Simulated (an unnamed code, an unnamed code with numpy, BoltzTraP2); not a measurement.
# Band extrema and thermoelectric coefficients of Ca2SeO (invented, started as alpha-NaFeO2), part 2 of 3

Wanted: the gap, valleys, effective masses and constant-relaxation-time transport of Ca2SeO (invented, started as alpha-NaFeO2).

unnamed code; DFT LDA, scalar-relativistic, plane waves, PAW.

So far, gap on the ground-state mesh (eV): step 2 (a first look on a coarse mesh) 2.03; step 3 (relaxing cell and atoms) 1.30; step 4 (relaxing cell and atoms, k-mesh 9×9×9, smearing width 0.02 eV) 1.33. The relaxed cell has a = 3.679, c = 18.513 Å (conventional setting).

### Step 5. Tight relaxation

The runs that follow take small differences, which need a base closer to rest than an ordinary relaxation gives.

File input.yaml:

```yaml
crystal:
  lattice:
    - [1.8393854652, 1.0619696935, 6.1708933551]
    - [-1.8393854652, 1.0619696935, 6.1708933551]
    - [0.0, -2.123939387, 6.1708933551]
  atoms:
    - { symbol: O, position: [1.0, 0.0, 0.0] }
    - { symbol: Se, position: [0.5, 0.5, 0.5] }
    - { symbol: Ca, position: [0.2644987009, 0.2644987009, 0.2644987009] }
    - { symbol: Ca, position: [0.7355012991, 0.7355012991, 0.7355012991] }
kpoints:
  mp_grid: { grid: [9, 9, 9] }
hamiltonian:
  xc: lda
scf:
  occupations: { method: fixed }
output:
  forces: true
  stress: true
  eigenvalues: true
relax:
  adjacent_minimum: "off"
  f_tol: 0.001
  max_steps: 60
  cell: { stress_tol: 0.01 }
```

Run with:

```console
> dft run input.yaml --threads 2 --pin off --max-ram 5120MiB --backend cpu --events-out ev --progress --plain --runs-dir out
```

Numbers of over 12 decimals in the logs are rounded to 6 here.

Output:

```text
[...]
Crystal: 4 atoms, lattice volume = 72.324 Å³
Basis set: ecut = 420 eV, 1413 PW (Γ), FFT grids on a1−a3, a2−a3, a3
Bands: 26, of which v1, the nominal top of the filled ones, is band 21 counted from 1 (20 counted from 0)
Symmetry: 12 space group operations
[...]
k-points: 85 of 729
[...]
--- Relaxed structure (3 steps of the walk, 2 accepted, 1 SCFs on fresh bases) ---
[...]
cell:  # Å, volume = 72.3202 Å³
    - [1.839303, 1.061922, 6.171097]
    - [-1.839303, 1.061922, 6.171097]
    - [0, -2.123844, 6.171097]
  atoms:
    - { symbol: O, position: [1.0, -5.551115123125783e-17, 0.0] }
    - { symbol: Se, position: [0.5, 0.5, 0.5] }
    - { symbol: Ca, position: [0.264504, 0.264504, 0.264504] }
    - { symbol: Ca, position: [0.735496, 0.735496, 0.735496] }
[key lines of the parts left out:]
SCF converged after 7 iterations
Free energy (F): -9490.922358 eV
Fermi energy:    9.153550 eV
P = ⅓ Tr σ = -0.0016 GPa (-0.016 kbar)
```

The job ended after 18 s (2 threads of Arm Neoverse V2, shared host; peak memory 0.43 GiB).

Little changed from the start: no atom moved by 0.005 Å and no cell edge by 0.1 %.

This step gave:

* pressure: -0.001642 GPa
* gap on the ground-state mesh: 1.327 eV
* direct gap on the ground-state mesh: 2.198 eV

### Step 6. Bands over the whole zone

Transport needs the bands over the whole zone. They are solved at fixed density on 18×18×18 points, with empty bands.

File input.yaml:

```yaml
crystal:
  lattice:
    - [1.8393031759, 1.0619221837, 6.1710973549]
    - [-1.8393031759, 1.0619221837, 6.1710973549]
    - [0.0, -2.1238443674, 6.1710973549]
  atoms:
    - { symbol: O, position: [1.0, 0.0, 0.0] }
    - { symbol: Se, position: [0.5, 0.5, 0.5] }
    - { symbol: Ca, position: [0.2645036892, 0.2645036892, 0.2645036892] }
    - { symbol: Ca, position: [0.7354963108, 0.7354963108, 0.7354963108] }
kpoints:
  mp_grid: { grid: [9, 9, 9] }
  band_path:
    path:
      - [[0.0, 0.0, 0.0], [0.5, 0.5, 0.5], [0.81359232, 0.18640768, 0.5]]
      - [[0.5, -0.18640768, 0.18640768], [0.5, 0.0, 0.0], [0.0, 0.0, 0.0], [0.34320384, -0.34320384, 0.0]]
      - [[0.65679616, 0.0, 0.34320384], [0.5, 0.0, 0.5], [0.0, 0.0, 0.0]]
    npoints: 8
hamiltonian:
  xc: lda
scf:
  occupations: { method: gaussian, width: 0.01 }
  n_extra_bands: 10
output:
  eigenvalues: true
  boltztrap: { nscf_kmesh: [18, 18, 18] }
checkpoint:
  read: start.run
  write: ck
  compress: false
  write_wavefunctions: false
  write_every: 100000
```

Output:

```text
[...]
Crystal: 4 atoms, lattice volume = 72.320 Å³
Basis set: ecut = 420 eV, 1413 PW (Γ), FFT grids on a1−a3, a2−a3, a3
Bands: 31, of which v1, the nominal top of the filled ones, is band 21 counted from 1 (20 counted from 0)
Symmetry: 12 space group operations
[...]
k-points: 85 of 729
[...]
SCF iter   7: F=-9490.922358 eV  HF=-9490.922358 eV  |F-HF|=1.09e-11  |Δ(HF+E_count)|=  1.82e-12  Δρ=1.21e-7  dr2=8.28e-12  ethr=1.00e-12  ⟨swp⟩=1.0  Hψ=5610  notcnv=0
SCF 1 converged in 7 iterations: F = -9490.922358 eV  dr2 = 8.28e-12
[...]
NSCF: frozen V_eff on 59 k-points
[...]
SCF converged after 7 iterations
Free energy (F): -9490.922358 eV
[...]
Internal energy: -9490.922358 eV  (E = F + TS)
E sigma→0 (E₀):  -9490.922358 eV
Fermi energy:    9.816872 eV
[...]
--- Band table (eV; the first three rows and the last of 85) ---
  k-point 0: bands = [... 17 lower, 6.1029, 7.7900, 9.1535, 9.1535, 11.3515, 12.6517, 12.6517, 12.9494, ... 6 higher]
  k-point 1: bands = [... 17 lower, 6.1175, 7.6341, 8.4439, 8.9811, 11.6596, 12.4467, 12.9632, 13.2267, ... 6 higher]
  k-point 2: bands = [... 17 lower, 6.1476, 7.1216, 7.4611, 8.6329, 12.0015, 12.2820, 13.4619, 13.5687, ... 6 higher]
  k-point 84: bands = [... 17 lower, 6.1737, 6.6379, 8.3650, 8.8081, 11.9682, 12.7676, 13.2320, 13.2953, ... 6 higher]
```

The job ended after 26 s (2 threads; peak memory 0.76 GiB).

The electronic bands at the labelled points (eV, zero at the Fermi level of the run; v1 is the highest filled band, c1 the lowest empty one):

| point | v4 | v3 | v2 | v1 | c1 | c2 | c3 | c4 |
| --- | --- | --- | --- | --- | --- | --- | --- | --- |
| Γ | -3.71 | -2.03 | -0.66 | -0.66 | 1.53 | 2.83 | 2.83 | 3.13 |
| halfway | -3.68 | -2.74 | -0.80 | -0.80 | 2.08 | 3.01 | 3.04 | 3.04 |
| T | -3.64 | -3.64 | -0.92 | -0.92 | 2.28 | 3.20 | 3.38 | 3.38 |
| halfway | -3.67 | -2.70 | -2.66 | -1.68 | 1.76 | 2.59 | 3.38 | 4.08 |
| H2 | -3.74 | -3.25 | -3.12 | -2.88 | 2.30 | 3.28 | 3.50 | 4.62 |
| jump to H0 | -3.74 | -3.25 | -3.12 | -2.88 | 2.30 | 3.28 | 3.50 | 4.62 |
| halfway | -3.65 | -3.56 | -2.98 | -2.49 | 2.37 | 2.87 | 3.94 | 4.11 |
| L | -3.64 | -3.55 | -3.03 | -1.68 | 1.87 | 2.40 | 3.84 | 4.51 |
| halfway | -3.66 | -2.93 | -2.47 | -1.27 | 2.12 | 2.57 | 3.61 | 3.80 |
| Γ | -3.71 | -2.03 | -0.66 | -0.66 | 1.53 | 2.83 | 2.83 | 3.13 |
| halfway | -3.69 | -3.12 | -2.70 | -1.75 | 2.55 | 2.65 | 3.51 | 3.78 |
| S0 | -3.73 | -3.31 | -3.10 | -2.90 | 2.37 | 3.30 | 3.47 | 4.59 |
| jump to S2 | -3.73 | -3.31 | -3.10 | -2.90 | 2.37 | 3.30 | 3.47 | 4.59 |
| halfway | -3.77 | -3.22 | -2.69 | -2.43 | 1.33 | 3.61 | 3.92 | 4.70 |
| F | -3.67 | -3.28 | -2.56 | -1.62 | 0.62 | 3.94 | 4.12 | 4.77 |
| halfway | -3.64 | -2.94 | -2.61 | -1.34 | 1.93 | 3.02 | 3.53 | 3.77 |
| Γ | -3.71 | -2.03 | -0.66 | -0.66 | 1.53 | 2.83 | 2.83 | 3.13 |

The path shows an indirect gap of 1.28 eV (valence top at Γ, conduction bottom at F). The least direct gap is 2.20 eV.

### Step 7. Effective masses

Central differences along 13 directions give the curvature at each extremum. Two step lengths are used, which the caption names.

input.yaml, the sections that differ from step 6:

```yaml
kpoints:
  mp_grid: { grid: [9, 9, 9] }
output:
  eigenvalues: true
  eigenstates:
    kpoints:
      - [0.0, -0.5, -0.5]
      - [0.002341874, -0.502341874, -0.5]
      - [0.001352081, -0.498647919, -0.502704163]
      - [0.007857285, -0.492142715, -0.492142715]
      - [0.002612021, -0.500699889, -0.501912132]
      - [0.000699889, -0.502612021, -0.498087868]
      - [0.007211894, -0.496100015, -0.49444406]
      - [-0.003899985, -0.507211894, -0.50555594]
      [... 151 more points cut here ...]
# crystal, hamiltonian, scf, checkpoint: as in step 6
```

Output:

```text
[...]
Crystal: 4 atoms, lattice volume = 72.320 Å³
Basis set: ecut = 420 eV, 1413 PW (Γ), FFT grids on a1−a3, a2−a3, a3
Bands: 31, of which v1, the nominal top of the filled ones, is band 21 counted from 1 (20 counted from 0)
Symmetry: 12 space group operations
[...]
k-points: 85 of 729
[...]
SCF iter   7: F=-9490.922358 eV  HF=-9490.922358 eV  |F-HF|=1.09e-11  |Δ(HF+E_count)|=  1.82e-12  Δρ=1.21e-7  dr2=8.28e-12  ethr=1.00e-12  ⟨swp⟩=1.0  Hψ=5610  notcnv=0
SCF 1 converged in 7 iterations: F = -9490.922358 eV  dr2 = 8.28e-12
[...]
SCF converged after 7 iterations
Free energy (F): -9490.922358 eV
[...]
Internal energy: -9490.922358 eV  (E = F + TS)
E sigma→0 (E₀):  -9490.922358 eV
Fermi energy:    9.816872 eV
[...]
--- Band table (eV; the first three rows and the last of 85) ---
  k-point 0: bands = [... 17 lower, 6.1029, 7.7900, 9.1535, 9.1535, 11.3515, 12.6517, 12.6517, 12.9494, ... 6 higher]
  k-point 1: bands = [... 17 lower, 6.1175, 7.6341, 8.4439, 8.9811, 11.6596, 12.4467, 12.9632, 13.2267, ... 6 higher]
  k-point 2: bands = [... 17 lower, 6.1476, 7.1216, 7.4611, 8.6329, 12.0015, 12.2820, 13.4619, 13.5687, ... 6 higher]
  k-point 84: bands = [... 17 lower, 6.1737, 6.6379, 8.3650, 8.8081, 11.9682, 12.7676, 13.2320, 13.2953, ... 6 higher]
```

Elapsed: 10 s, on 2 threads; peak memory 0.42 GiB; 20 s of CPU time.

Numbers from this step:

| Item | Value |
| --- | --- |
| gap | 1.283 eV |
| least direct gap at the extrema | 2.198 eV |

Principal masses from central differences at 0.008 and 0.03 1/Å; none where several bands meet, where no mass tensor could be fitted or where the gap at the point is too small for a parabola. Band extrema:

```
      band  point  k1    k2    k3  valleys in the zone  degeneracy  E - E_VBM (eV)  direct gap there (eV)  m1 (m_e)  m2 (m_e)  m3 (m_e)  DOS mass of one valley (m_e)  conductivity mass (m_e)  non-parabolicity (1/eV)
conduction      F   0  -0.5  -0.5                    3           1           1.283                  2.242     0.269     0.373      1.53                         0.536                    0.426                        -
conduction      Γ   0     0     0                    1           1           2.198                  2.198     0.293     0.485     0.485                          0.41                    0.398                        -
   valence      Γ   0     0     0                    1           2               0                  2.198         -         -         -                             -                        -                        -
```

Cartesian directions of the cell. Directional masses, by row:

```csv
band,point,branch from the edge,offset from the edge (eV),m along 100 (m_e),m along 010 (m_e),m along 001 (m_e),m along 110 (m_e),m along 101 (m_e),m along 011 (m_e),m along 111 (m_e)
conduction,F,1,0,0.514,0.32,0.506,0.661,0.888,0.483,1.26
conduction,Γ,1,0,0.485,0.485,0.293,0.485,0.366,0.366,0.398
valence,Γ,1,0,0.908,0.908,1.48,0.908,1.15,0.941,1.19
valence,Γ,2,0,0.203,0.203,1.48,0.203,0.355,0.381,0.276
```

Band alignment, in eV, zero at the valence-band maximum:

```
              energy (eV)
conduction F         1.28
conduction Γ         2.20
   valence Γ         0.00
   valence Γ         0.00
```

The refined gap is 1.283 eV, 44 meV under the value on the ground-state mesh, which misses an extremum.

### Step 8. Transport from the interpolated bands

Boltzmann transport with one relaxation time: doping only moves the chemical potential, and τ drops out of the Seebeck and Hall coefficients.

This step: DFT LDA, scalar-relativistic, plane waves, PAW (unnamed code with numpy post-processing).

This step gave:

```
hole density-of-states mass at 300 K     : 1.31 m_e, all valleys
electron density-of-states mass at 300 K : 1.14 m_e, all valleys; rough where light
gap used                                 : 1.283 eV
```

Rigid bands, constant relaxation time; rows that the mesh does not resolve are left out; y agrees with x. Transport, by row, the first 40 of 48 rows:

```csv
T (K),"doping (cm^-3, + holes)",mu - E_VBM (eV),S x (uV/K),S z (uV/K),sigma/tau x (1/(Ω m s)),sigma/tau z (1/(Ω m s)),kappa_e/tau x (W/(m K s)),kappa_e/tau z (W/(m K s)),S² sigma/tau x (W/(m K² s)),S² sigma/tau z (W/(m K² s)),"R_H, B along z (cm³/C)",Lorenz number (1e-8 V²/K²),conductivity mass (m_e),minority/majority carriers,mean S with tau ~ 1/DOS (uV/K)
300,-1.00e21,1.583,-34.2,-35.9,5.75e19,4.89e19,4.10e14,3.49e14,6.72e10,6.31e10,-0.00514,2.38,0.516,9.80e-29,-18.5
300,-3.00e20,1.419,-73.3,-75.1,1.91e19,1.56e19,1.28e14,1.05e14,1.02e11,8.80e10,-0.0168,2.23,0.472,1.80e-25,-47.5
300,-1.00e20,1.342,-133.1,-134.8,6.64e18,5.34e18,4.08e13,3.32e13,1.18e11,9.71e10,-0.0498,2.06,0.454,1.10e-23,-96.8
300,-3.00e19,1.291,-220.2,-221.8,2.04e18,1.63e18,1.17e13,9.47e12,9.89e10,8.02e10,-0.166,1.92,0.444,2.60e-22,-177.2
300,-1.00e19,1.257,-309.5,-311.2,6.86e17,5.46e17,3.83e12,3.09e12,6.57e10,5.29e10,-0.497,1.87,0.441,2.90e-21,-264
300,-3.00e18,1.224,-411.4,-413.1,2.06e17,1.64e17,1.14e12,9.18e11,3.49e10,2.80e10,-1.66,1.85,0.44,3.50e-20,-364.8
300,-1.00e18,1.195,-505.5,-507.2,6.88e16,5.48e16,3.79e11,3.05e11,1.76e10,1.41e10,-4.97,1.84,0.439,3.20e-19,-458.6
300,-1.00e17,1.135,-703.6,-705.4,6.89e15,5.48e15,3.79e10,3.05e10,3.41e9,2.73e9,-49.7,1.84,0.439,3.20e-17,-656.6
300,1.00e17,0.1533,729.7,716.8,4.76e15,1.58e15,2.72e10,7.86e9,2.53e9,8.15e8,100,1.87,0.761,3.20e-17,673.5
300,1.00e18,0.0936,531.5,518.6,4.76e16,1.58e16,2.72e11,7.86e10,1.34e10,4.26e9,10,1.87,0.762,3.20e-19,475.4
300,3.00e18,0.0647,437.4,424.4,1.43e17,4.74e16,8.19e11,2.36e11,2.73e10,8.54e9,3.35,1.88,0.762,3.50e-20,381.4
300,1.00e19,0.032,335.3,322.1,4.75e17,1.57e17,2.74e12,7.88e11,5.33e10,1.63e10,1,1.89,0.764,3.00e-21,280
300,3.00e19,-9.00e-4,245.2,231.5,1.42e18,4.63e17,8.35e12,2.37e12,8.52e10,2.48e10,0.333,1.93,0.769,2.80e-22,191.8
300,1.00e20,-0.0467,155.7,140.5,4.64e18,1.45e18,2.88e13,7.86e12,1.13e11,2.87e10,0.0991,2.03,0.787,1.40e-23,106.6
300,3.00e20,-0.1108,92.4,72.8,1.33e19,3.71e18,8.94e13,2.16e13,1.14e11,1.96e10,0.0329,2.2,0.836,3.90e-25,48.2
300,1.00e21,-0.2262,52.8,10.4,3.92e19,7.16e18,2.79e14,4.20e13,1.09e11,7.80e8,0.0101,2.33,0.987,1.40e-27,12.2
600,-1.00e21,1.575,-67.1,-70.5,5.65e19,4.84e19,7.55e14,6.54e14,2.54e11,2.40e11,-0.00516,2.23,0.524,7.00e-15,-38.7
600,-3.00e20,1.403,-131.1,-134.4,1.86e19,1.53e19,2.25e14,1.89e14,3.19e11,2.77e11,-0.0169,2.03,0.484,6.50e-13,-93.1
600,-1.00e20,1.309,-209.7,-212.8,6.39e18,5.22e18,7.28e13,6.08e13,2.81e11,2.36e11,-0.0503,1.91,0.47,1.20e-11,-165.5
600,-3.00e19,1.233,-306.9,-309.9,1.94e18,1.58e18,2.15e13,1.79e13,1.83e11,1.52e11,-0.167,1.85,0.464,1.70e-10,-259.7
600,-1.00e19,1.172,-399.6,-402.6,6.51e17,5.28e17,7.12e12,5.92e12,1.04e11,8.55e10,-0.502,1.84,0.462,1.70e-9,-351.4
600,-3.00e18,1.109,-502.6,-505.7,1.96e17,1.58e17,2.13e12,1.77e12,4.94e10,4.05e10,-1.67,1.83,0.462,1.90e-8,-454.1
600,-1.00e18,1.052,-597.1,-600.1,6.52e16,5.28e16,7.10e11,5.90e11,2.32e10,1.90e10,-5.02,1.83,0.461,1.70e-7,-548.5
600,-1.00e17,0.9323,-795.4,-798.4,6.52e15,5.28e15,7.12e10,5.91e10,4.13e9,3.37e9,-50.2,1.83,0.461,1.80e-5,-746.7
600,1.00e17,0.366,831.5,796.1,4.43e15,1.24e15,5.22e10,9.36e9,3.06e9,7.83e8,100,1.88,0.837,1.80e-5,763
600,1.00e18,0.2468,633.2,597.9,4.43e16,1.24e16,5.18e11,9.00e10,1.78e10,4.42e9,10,1.86,0.838,1.70e-7,564.8
600,3.00e18,0.1897,538.7,503.4,1.33e17,3.70e16,1.55e12,2.70e11,3.85e10,9.38e9,3.34,1.86,0.838,1.90e-8,470.4
600,1.00e19,0.1265,435.6,400,4.42e17,1.23e17,5.18e12,8.96e11,8.39e10,1.96e10,1,1.86,0.84,1.70e-9,367.4
600,3.00e19,0.067,342.7,306.4,1.32e18,3.62e17,1.56e13,2.66e12,1.55e11,3.40e10,0.334,1.88,0.844,1.80e-10,274.8
600,1.00e20,-0.0044,245,206.2,4.34e18,1.15e18,5.22e13,8.56e12,2.61e11,4.88e10,0.1,1.91,0.859,1.40e-11,178
600,3.00e20,-0.0849,165.5,119.5,1.26e19,2.97e18,1.57e14,2.29e13,3.44e11,4.24e10,0.0335,1.99,0.902,9.50e-13,100.2
600,1.00e21,-0.2109,98.3,29.9,3.79e19,6.00e18,4.91e14,5.11e13,3.67e11,5.36e9,0.0102,2.1,1.03,2.50e-14,44.8
900,-1.00e21,1.561,-96.6,-101.6,5.52e19,4.76e19,1.03e15,9.18e14,5.14e11,4.91e11,-0.0052,2.1,0.535,4.40e-10,-59.6
900,-3.00e20,1.374,-173.9,-178.5,1.79e19,1.50e19,3.08e14,2.67e14,5.42e11,4.78e11,-0.0171,1.93,0.499,1.60e-8,-129.8
900,-1.00e20,1.259,-259.1,-263.6,6.13e18,5.08e18,1.01e14,8.69e13,4.12e11,3.53e11,-0.0509,1.85,0.487,2.20e-7,-211.4
900,-3.00e19,1.155,-359.3,-363.6,1.86e18,1.53e18,3.01e13,2.58e13,2.40e11,2.03e11,-0.169,1.82,0.483,2.80e-6,-309.9
900,-1.00e19,1.067,-452.8,-457.2,6.21e17,5.12e17,1.00e13,8.58e12,1.27e11,1.07e11,-0.508,1.81,0.482,2.60e-5,-403
900,-3.00e18,0.9721,-555.8,-560.5,1.87e17,1.54e17,3.11e12,2.59e12,5.77e10,4.83e10,-1.69,1.86,0.481,2.90e-4,-506
900,-1.00e18,0.8868,-647.4,-654.1,6.25e16,5.14e16,1.34e12,9.30e11,2.62e10,2.20e10,-5.03,2.27,0.48,0.0026,-599
900,-1.00e17,0.7231,-636.9,-780.7,8.46e15,6.44e15,2.61e12,6.73e11,3.43e9,3.93e9,-28.2,28,-,0.18,-682.7
```

Mean of the diagonal. Seebeck coefficient against p-type doping:

| p-type doping (cm^-3) | 300 K (μV/K) | 600 K (μV/K) | 900 K (μV/K) |
| --- | --- | --- | --- |
| 1.0e17 | 725 | 820 | 295 |
| 1.0e18 | 527 | 621 | 662 |
| 3.0e18 | 433 | 527 | 580 |
| 1.0e19 | 331 | 424 | 478 |
| 3.0e19 | 241 | 331 | 384 |
| 1.0e20 | 151 | 232 | 283 |
| 3.0e20 | 85.9 | 150 | 195 |
| 1.0e21 | 38.7 | 75.5 | 107 |

The density of states has structure finer than the step of the table below, so its rows give means over 0.2 eV, whole bins alone (the curve runs from -1.5 to 2.78 eV). Peaks (eV: height): -1.00: 2.42, 2.60: 2.38.

Table of density of states by energy, zero at the valence-band maximum; means over each step:

```
energy (eV)  density of states (states/eV/cell)
       -1.4                                1.29
       -1.2                                1.43
       -1.0                                2.01
       -0.8                                1.38
       -0.6                                1.07
       -0.4                               0.899
       -0.2                               0.541
        0.0                              0.0824
        0.2                                   0
        0.4                                   0
        0.6                                   0
        0.8                                   0
        1.0                                   0
        1.2                             0.00500
        1.4                               0.208
        1.6                               0.401
        1.8                               0.581
        2.0                               0.793
        2.2                                1.09
        2.4                                1.71
        2.6                                2.21
```

The hot, lightly doped rows show conduction by both carriers. Its onset is set by the gap, which a semilocal level does not get right.

Settings: bands on 18×18×18 points, 3239 star functions (5 a point), sums on 120×120×120; no shift of the gap.

The thermal density-of-states mass of electrons, 1.1 mₑ, agrees with 1.1 mₑ from the curvature and the valley count.

(Continued in part 3 of 3.)

[Launcher and loader lines and one remark on files are left out of these logs.]

[Logs are printed without paths, hosts, clocks, repeated set-up lines and the standing remarks that a program may print on its own settings, such as how far it seeks lower states.]

[Hosts, paths, dates, database ids (printed as entryN), source tags and the programs' standing remarks are cut or masked in the printed files.]
